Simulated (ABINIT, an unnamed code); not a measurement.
# Tl2Te (Fm-3m): response to strain, field and displacements, part 2 of 3

How stiff is Tl2Te (Fm-3m), and how do its ions respond?

ABINIT 10.8.3; DFT LDA, scalar-relativistic, plane waves, HGH norm-conserving pseudopotentials.

So far. Step 2 (Relaxing the cell and atoms): The volume changes by -4.8 % from the cell with which this run began. Step 5 (Zone-centre response): The acoustic modes at Γ come out as far as 0.1 cm⁻¹ from zero, where they should vanish, a small numerical error; the Born charges miss their sum rule by 0.14 e, too much: mesh or cutoff is short for the field response. The relaxed cell has a = 7.415 Å (conventional setting).

The structure was built from a prototype and need not be the compound's stable phase.

**6. Zone-centre analysis**

anaddb reads the merged derivatives, imposes the acoustic sum rule and charge neutrality, and adds the LO-TO term along chosen directions. Relaxed-ion constants follow from the clamped ones, the internal strain and the force constants.

Input file anaddb.abi:

```
ddb_filepath "gamma_DDB"
output_file "anaddb.abo"
outdata_prefix "anaddb"
asr 1
chneut 1
enunit 2
eivec 1
nph1l 1
qph1l 0.0 0.0 0.0 1.0
dieflag 3
nph2l 3
qph2l 
    1.0 0.0 0.0 0.0
    0.0 0.0 1.0 0.0
    1.0 1.0 1.0 0.0
elaflag 3
instrflag 1
```

Input file mrgddb.in:

```
gamma_DDB
merged
2
dfpt_gammao_DS2_DDB
gso_DDB
```

Command:

```sh
$ mrgddb < mrgddb.in > mrgddb.log
$ OMP_NUM_THREADS=1 anaddb anaddb.abi > anaddb.log
```

anaddb.abo, the main output file:

```text
[banners, grids, parts of the stress and lines that vanish by symmetry left out]
-outvars_anaddb: echo values of input variables ----------------------

 Flags :
[...]
Dielectric Tensor and Effective Charges
[...]
Effective charge tensors after
[...]
Phonon wavevector (reduced coordinates) :  0.00000  0.00000  0.00000
 Phonon energies in Hartree :
[...]
Phonon energies in meV     :
-  0.000000E+00  0.000000E+00  0.000000E+00  7.463129E+00  7.463129E+00
-  7.463129E+00  1.051625E+01  1.051625E+01  1.051625E+01
 Phonon frequencies in cm-1    :
-  0.000000E+00  0.000000E+00  0.000000E+00  6.019420E+01  6.019420E+01
-  6.019420E+01  8.481925E+01  8.481925E+01  8.481925E+01
 Phonon frequencies in Thz     :
-  0.000000E+00  0.000000E+00  0.000000E+00  1.804577E+00  1.804577E+00
-  1.804577E+00  2.542817E+00  2.542817E+00  2.542817E+00
 Phonon energies in Kelvin  :
-  0.000000E+00  0.000000E+00  0.000000E+00  8.660602E+01  8.660602E+01
-  8.660602E+01  1.220360E+02  1.220360E+02  1.220360E+02
[...]
-  1  0.00000000E+00  0.00000000E+00 -1.01132101E-03
-     0.00000000E+00  0.00000000E+00  0.00000000E+00
-  2  0.00000000E+00  0.00000000E+00 -1.01132118E-03
-     0.00000000E+00  0.00000000E+00  0.00000000E+00
-  3  0.00000000E+00  0.00000000E+00 -1.01132118E-03
-     0.00000000E+00  0.00000000E+00  0.00000000E+00
[...]
-  1  0.00000000E+00  1.01132101E-03  0.00000000E+00
-     0.00000000E+00  0.00000000E+00  0.00000000E+00
-  2  0.00000000E+00  1.01132118E-03  0.00000000E+00
-     0.00000000E+00  0.00000000E+00  0.00000000E+00
-  3  0.00000000E+00  1.01132118E-03  0.00000000E+00
-     0.00000000E+00  0.00000000E+00  0.00000000E+00
[...]
-  1  1.01132101E-03  0.00000000E+00  0.00000000E+00
-     0.00000000E+00  0.00000000E+00  0.00000000E+00
-  2  1.01132118E-03  0.00000000E+00  0.00000000E+00
-     0.00000000E+00  0.00000000E+00  0.00000000E+00
-  3  1.01132118E-03  0.00000000E+00  0.00000000E+00
-     0.00000000E+00  0.00000000E+00  0.00000000E+00
[...]
-  1  0.00000000E+00  0.00000000E+00  0.00000000E+00
-     0.00000000E+00  0.00000000E+00  0.00000000E+00
[...]
-     0.00000000E+00  0.00000000E+00  0.00000000E+00
[...]
-     0.00000000E+00  0.00000000E+00  0.00000000E+00
[...]
-     0.00000000E+00  0.00000000E+00  0.00000000E+00
[...]
-     0.00000000E+00  0.00000000E+00  0.00000000E+00
[...]
-     1          0.000000    -0.000000    -0.000000     0.000000
-     2          0.000000     0.000000    -0.000000     0.000000
-     3          0.000000    -0.000000     0.000000     0.000000
-     4         -0.000000     0.000000    -0.000000     0.000000
-     5         -0.000000     0.000000    -0.000000     0.000000
-     6          0.000000    -0.000000    -0.000000     0.000000
-     7         -0.000001     0.000039    -4.200420     4.200420
-     8         -0.000017    -4.200420    -0.000039     4.200420
-     9         -4.200420     0.000017     0.000001     4.200420
[...]
-   1     Real    0.0000E+00  0.0000E+00  0.0000E+00  0.0000E+00  0.0000E+00  0.0000E+00  0.0000E+00
[...]
-   2     Real    0.0000E+00  0.0000E+00  0.0000E+00  0.0000E+00  0.0000E+00  0.0000E+00  0.0000E+00
[...]
-   3     Real    0.0000E+00  0.0000E+00  0.0000E+00  0.0000E+00  0.0000E+00  0.0000E+00  0.0000E+00
[...]
-   4     Real    0.0000E+00  0.0000E+00  0.0000E+00  0.0000E+00  0.0000E+00  0.0000E+00  0.0000E+00
[...]
-   5     Real    0.0000E+00  0.0000E+00  0.0000E+00  0.0000E+00  0.0000E+00  0.0000E+00  0.0000E+00
[...]
-   6     Real    0.0000E+00  0.0000E+00  0.0000E+00  0.0000E+00  0.0000E+00  0.0000E+00  0.0000E+00
[...]
-   7     Real    0.0000E+00  0.0000E+00  6.9074E-05  0.0000E+00  1.1646E-11 -6.3691E-10  6.9074E-05
[...]
-   8     Real    0.0000E+00  6.9074E-05  0.0000E+00  2.7563E-10  0.0000E+00  6.3691E-10  6.9074E-05
[...]
-   9     Real    6.9074E-05  0.0000E+00  0.0000E+00 -2.7563E-10 -1.1649E-11  0.0000E+00  6.9074E-05
[...]
Phonon at Gamma, with non-analyticity in the
[...]
Phonon energies in Hartree :
[...]
Phonon energies in meV     :
-  0.000000E+00  0.000000E+00  0.000000E+00  7.463129E+00  7.463129E+00
[...]
Phonon frequencies in cm-1    :
[...]
Phonon frequencies in Thz     :
[...]
Phonon energies in Kelvin  :
[...]
Phonon at Gamma, with non-analyticity in the
[...]
Phonon energies in Hartree :
[...]
Phonon energies in meV     :
-  0.000000E+00  0.000000E+00  0.000000E+00  7.463129E+00  7.463129E+00
[...]
Phonon frequencies in cm-1    :
-  0.000000E+00  0.000000E+00  0.000000E+00  6.019420E+01  6.019420E+01
[...]
Phonon frequencies in Thz     :
-  0.000000E+00  0.000000E+00  0.000000E+00  1.804577E+00  1.804577E+00
[...]
Phonon energies in Kelvin  :
-  0.000000E+00  0.000000E+00  0.000000E+00  8.660602E+01  8.660602E+01
[...]
-     0.00000000E+00  0.00000000E+00  0.00000000E+00
[...]
-     0.00000000E+00  0.00000000E+00  0.00000000E+00
[...]
Phonon at Gamma, with non-analyticity in the
[...]
Phonon energies in Hartree :
[...]
Phonon energies in meV     :
-  0.000000E+00  0.000000E+00  0.000000E+00  7.463129E+00  7.463129E+00
-  7.463129E+00  1.051625E+01  1.051625E+01  1.158354E+01
 Phonon frequencies in cm-1    :
-  0.000000E+00  0.000000E+00  0.000000E+00  6.019420E+01  6.019420E+01
-  6.019420E+01  8.481925E+01  8.481925E+01  9.342753E+01
 Phonon frequencies in Thz     :
-  0.000000E+00  0.000000E+00  0.000000E+00  1.804577E+00  1.804577E+00
-  1.804577E+00  2.542817E+00  2.542817E+00  2.800887E+00
 Phonon energies in Kelvin  :
-  0.000000E+00  0.000000E+00  0.000000E+00  8.660602E+01  8.660602E+01
-  8.660602E+01  1.220360E+02  1.220360E+02  1.344214E+02
[...]
-  1  0.00000000E+00  0.00000000E+00 -1.01132102E-03
-     0.00000000E+00  0.00000000E+00  0.00000000E+00
-  2  0.00000000E+00  0.00000000E+00 -1.01132118E-03
-     0.00000000E+00  0.00000000E+00  0.00000000E+00
[...]
-     0.00000000E+00  0.00000000E+00  0.00000000E+00
[...]
-     0.00000000E+00  0.00000000E+00  0.00000000E+00
[...]
-  2 -4.57747516E-04  2.78710000E-04  1.79037516E-04
-     0.00000000E+00  0.00000000E+00  0.00000000E+00
-  3 -4.57747516E-04  2.78710000E-04  1.79037516E-04
-     0.00000000E+00  0.00000000E+00  0.00000000E+00
[...]
Direction                     Dielectric constant
[...]
Elastic Tensor (clamped ion) (unit:10^2GP):
[...]
Elastic Tensor (relaxed ion) (unit:10^2GP):
[...]
-0.0000000  -0.0000000   0.0000000   0.0000000 167.7166192  -0.0000000
   0.0000000   0.0000000  -0.0000000  -0.0000000  -0.0000000 167.7166214
-
```

Read from the output:

| Item | Value |
| --- | --- |
| mean static dielectric constant | 48.07 |
| highest mode moved by the LO-TO term | 93.43 cm⁻¹ |

No LO-TO term; unit eigenvectors of the mass-weighted matrix, from anaddb's displacements. Modes at Γ, with each element's share of the kinetic energy:

```tsv
mode	frequency (cm⁻¹)	symmetry	Te %	Tl %
1	0.0	acoustic	24	76
2	0.0	acoustic	24	76
3	0.0	acoustic	24	76
4	60.2	T2g	0	100
5	60.2	T2g	0	100
6	60.2	T2g	0	100
7	84.8	T1u	76	24
8	84.8	T1u	76	24
9	84.8	T1u	76	24
```

Displacements in mode 4 (60.2 cm⁻¹), the largest set to 1:
```
Te1  0.00  0.00  0.00
Tl2  0.00  0.00 -1.00
Tl3  0.00  0.00  1.00
```

Displacements in mode 7 (84.8 cm⁻¹), the largest set to 1:
```
Te1  0.00  0.00  1.00
Tl2  0.00  0.00 -0.31
Tl3  0.00  0.00 -0.31
```

Trace of the oscillator strength, degenerate modes summed. Lines of the infrared spectrum (strongest = 100):

```tsv
position (cm⁻¹)	lines merged	IR intensity, relative
60	3	0.0
85	3	100
```

Static dielectric tensor (ions relaxed, fixed cell):

```
48.07  0.00  0.00
 0.00 48.07  0.00
 0.00  0.00 48.07
```

The elastic tensors in this log are not taken as results: a check by finite strains did not confirm the stiffness within 3 %.

Before neutrality was imposed the Born charges missed it by 0.14 e, so ε₀, the LO modes and the intensities above are not converged in mesh or cutoff.

**7. Sum rules set otherwise (asr 0)**

Without the rule the raw error of the acoustic modes shows.

anaddb.abi, as its differences from that of step 6:

```diff
@@ -3,4 +3,4 @@
 outdata_prefix "anaddb"
-asr 1
-chneut 1
+asr 0
+chneut 0
 enunit 2
```

mrgddb.in is that of step 6.

anaddb.abo, the main output file:

```text
[banners, grids, parts of the stress and lines that vanish by symmetry left out]
-outvars_anaddb: echo values of input variables ----------------------

 Flags :
[...]
Dielectric Tensor and Effective Charges
[...]
Effective charge tensors after
[...]
Phonon wavevector (reduced coordinates) :  0.00000  0.00000  0.00000
 Phonon energies in Hartree :
[...]
Phonon energies in meV     :
-  6.629579E-03  6.629732E-03  6.630192E-03  7.463136E+00  7.463136E+00
-  7.463136E+00  1.051624E+01  1.051624E+01  1.051624E+01
 Phonon frequencies in cm-1    :
-  5.347116E-02  5.347240E-02  5.347610E-02  6.019425E+01  6.019425E+01
-  6.019425E+01  8.481922E+01  8.481922E+01  8.481922E+01
 Phonon frequencies in Thz     :
-  1.603025E-03  1.603062E-03  1.603173E-03  1.804578E+00  1.804578E+00
-  1.804578E+00  2.542816E+00  2.542816E+00  2.542816E+00
 Phonon energies in Kelvin  :
-  7.693307E-02  7.693485E-02  7.694018E-02  8.660609E+01  8.660609E+01
-  8.660609E+01  1.220359E+02  1.220359E+02  1.220359E+02
[...]
-  1  0.00000000E+00  0.00000000E+00  1.01132251E-03
-     0.00000000E+00  0.00000000E+00  0.00000000E+00
-  2  0.00000000E+00  0.00000000E+00  1.01132071E-03
-     0.00000000E+00  0.00000000E+00  0.00000000E+00
-  3  0.00000000E+00  0.00000000E+00  1.01132071E-03
-     0.00000000E+00  0.00000000E+00  0.00000000E+00
[...]
-  1  0.00000000E+00  1.01132251E-03  0.00000000E+00
-     0.00000000E+00  0.00000000E+00  0.00000000E+00
-  2  0.00000000E+00  1.01132071E-03  0.00000000E+00
-     0.00000000E+00  0.00000000E+00  0.00000000E+00
-  3  0.00000000E+00  1.01132071E-03  0.00000000E+00
-     0.00000000E+00  0.00000000E+00  0.00000000E+00
[...]
-  1  1.01132251E-03  0.00000000E+00  0.00000000E+00
-     0.00000000E+00  0.00000000E+00  0.00000000E+00
-  2  1.01132071E-03  0.00000000E+00  0.00000000E+00
-     0.00000000E+00  0.00000000E+00  0.00000000E+00
-  3  1.01132071E-03  0.00000000E+00  0.00000000E+00
-     0.00000000E+00  0.00000000E+00  0.00000000E+00
[...]
-  1  0.00000000E+00  0.00000000E+00  0.00000000E+00
-     0.00000000E+00  0.00000000E+00  0.00000000E+00
[...]
-     0.00000000E+00  0.00000000E+00  0.00000000E+00
[...]
-     0.00000000E+00  0.00000000E+00  0.00000000E+00
[...]
-     0.00000000E+00  0.00000000E+00  0.00000000E+00
[...]
-     0.00000000E+00  0.00000000E+00  0.00000000E+00
[...]
-     1          0.000000     0.000000     0.078869     0.078869
-     2          0.000000     0.078869    -0.000000     0.078869
-     3          0.078869    -0.000000    -0.000000     0.078869
-     4          0.000000     0.000000    -0.000000     0.000000
-     5          0.000000     0.000000     0.000000     0.000000
-     6         -0.000000     0.000000     0.000000     0.000000
-     7         -0.000000    -0.000036     4.184770     4.184770
-     8         -0.000028     4.184770     0.000036     4.184770
-     9         -4.184770    -0.000028    -0.000000     4.184770
[...]
-   1     Real    0.0000E+00  0.0000E+00  1.9086E-08  0.0000E+00  1.3453E-14  1.5779E-14  1.9086E-08
[...]
-   2     Real    0.0000E+00  1.9086E-08  0.0000E+00  5.0971E-14  0.0000E+00 -1.5779E-14  1.9086E-08
[...]
-   3     Real    1.9086E-08  0.0000E+00  0.0000E+00 -5.0971E-14 -1.3453E-14  0.0000E+00  1.9086E-08
[...]
-   4     Real    0.0000E+00  0.0000E+00  0.0000E+00  0.0000E+00  0.0000E+00  0.0000E+00  0.0000E+00
[...]
-   5     Real    0.0000E+00  0.0000E+00  0.0000E+00  0.0000E+00  0.0000E+00  0.0000E+00  0.0000E+00
[...]
-   6     Real    0.0000E+00  0.0000E+00  0.0000E+00  0.0000E+00  0.0000E+00  0.0000E+00  0.0000E+00
[...]
-   7     Real    0.0000E+00  0.0000E+00  6.8560E-05  0.0000E+00 -2.5802E-12 -5.9179E-10  6.8560E-05
[...]
-   8     Real    0.0000E+00  6.8560E-05  0.0000E+00 -4.5695E-10  0.0000E+00  5.9179E-10  6.8560E-05
[...]
-   9     Real    6.8560E-05  0.0000E+00  0.0000E+00  4.5695E-10  2.5842E-12  0.0000E+00  6.8560E-05
[...]
Phonon at Gamma, with non-analyticity in the
[...]
Phonon energies in Hartree :
[...]
Phonon energies in meV     :
-  6.629579E-03  6.629732E-03  7.363842E-02  7.463136E+00  7.463136E+00
[...]
Phonon frequencies in cm-1    :
[...]
Phonon frequencies in Thz     :
[...]
Phonon energies in Kelvin  :
[...]
Phonon at Gamma, with non-analyticity in the
[...]
Phonon energies in Hartree :
[...]
Phonon energies in meV     :
-  6.629732E-03  6.630192E-03  7.363837E-02  7.463136E+00  7.463136E+00
[...]
Phonon frequencies in cm-1    :
-  5.347240E-02  5.347610E-02  5.939335E-01  6.019425E+01  6.019425E+01
[...]
Phonon frequencies in Thz     :
-  1.603062E-03  1.603173E-03  1.780568E-02  1.804578E+00  1.804578E+00
[...]
Phonon energies in Kelvin  :
-  7.693485E-02  7.694018E-02  8.545378E-01  8.660609E+01  8.660609E+01
[...]
Phonon at Gamma, with non-analyticity in the
[...]
Phonon energies in Hartree :
[...]
Phonon energies in meV     :
-  6.629650E-03  6.630018E-03  7.363839E-02  7.463136E+00  7.463136E+00
[...]
Phonon frequencies in cm-1    :
-  5.347173E-02  5.347470E-02  5.939337E-01  6.019425E+01  6.019425E+01
[...]
Phonon frequencies in Thz     :
-  1.603042E-03  1.603131E-03  1.780568E-02  1.804578E+00  1.804578E+00
[...]
Phonon energies in Kelvin  :
-  7.693389E-02  7.693817E-02  8.545380E-01  8.660609E+01  8.660609E+01
[...]
-  2  9.99024207E-05  6.59907309E-04 -7.59810129E-04
-     0.00000000E+00  0.00000000E+00  0.00000000E+00
-  3  9.99024207E-05  6.59907309E-04 -7.59810129E-04
-     0.00000000E+00  0.00000000E+00  0.00000000E+00
[...]
-  1  8.19675354E-04 -4.96356509E-04 -3.23319901E-04
-     0.00000000E+00  0.00000000E+00  0.00000000E+00
-  2  8.19673896E-04 -4.96355622E-04 -3.23319323E-04
-     0.00000000E+00  0.00000000E+00  0.00000000E+00
-  3  8.19673896E-04 -4.96355622E-04 -3.23319323E-04
-     0.00000000E+00  0.00000000E+00  0.00000000E+00
[...]
-  1  0.00000000E+00  0.00000000E+00  0.00000000E+00
-     0.00000000E+00  0.00000000E+00  0.00000000E+00
[...]
-  2 -4.57747838E-04  2.78712709E-04  1.79035129E-04
-     0.00000000E+00  0.00000000E+00  0.00000000E+00
-  3 -4.57747838E-04  2.78712709E-04  1.79035129E-04
-     0.00000000E+00  0.00000000E+00  0.00000000E+00
[...]
Direction                     Dielectric constant
[...]
Elastic Tensor (clamped ion) (unit:10^2GP):
[...]
Elastic Tensor (relaxed ion) (unit:10^2GP):
[...]
-0.0000000  -0.0000000   0.0000000   0.0000000 167.7120162  -0.0000000
   0.0000000   0.0000000  -0.0000000  -0.0000000  -0.0000000 167.7120184
-
```

Numbers from this step:

```yaml
mean_static_dielectric_constant: 48.00
```

Zone-centre frequencies as printed; negative means imaginary. Modes:

```tsv
mode	frequency (cm⁻¹)
1	0.05
2	0.05
3	0.05
4	60.19
5	60.19
6	60.19
7	84.82
8	84.82
9	84.82
```

The elastic tensors in this log are not taken as results: a check by finite strains did not confirm the stiffness within 3 %.

[end of part 2 of 3]

[Host names and launcher messages were left out of these logs when they were recorded.]

[Logs are printed without paths, hosts, clocks, repeated set-up lines and the standing remarks that a program may print on its own settings, such as how far it seeks lower states.]

[Hosts, paths, dates, database ids (printed as entryN), source tags and the programs' standing remarks are cut or masked in the printed files.]
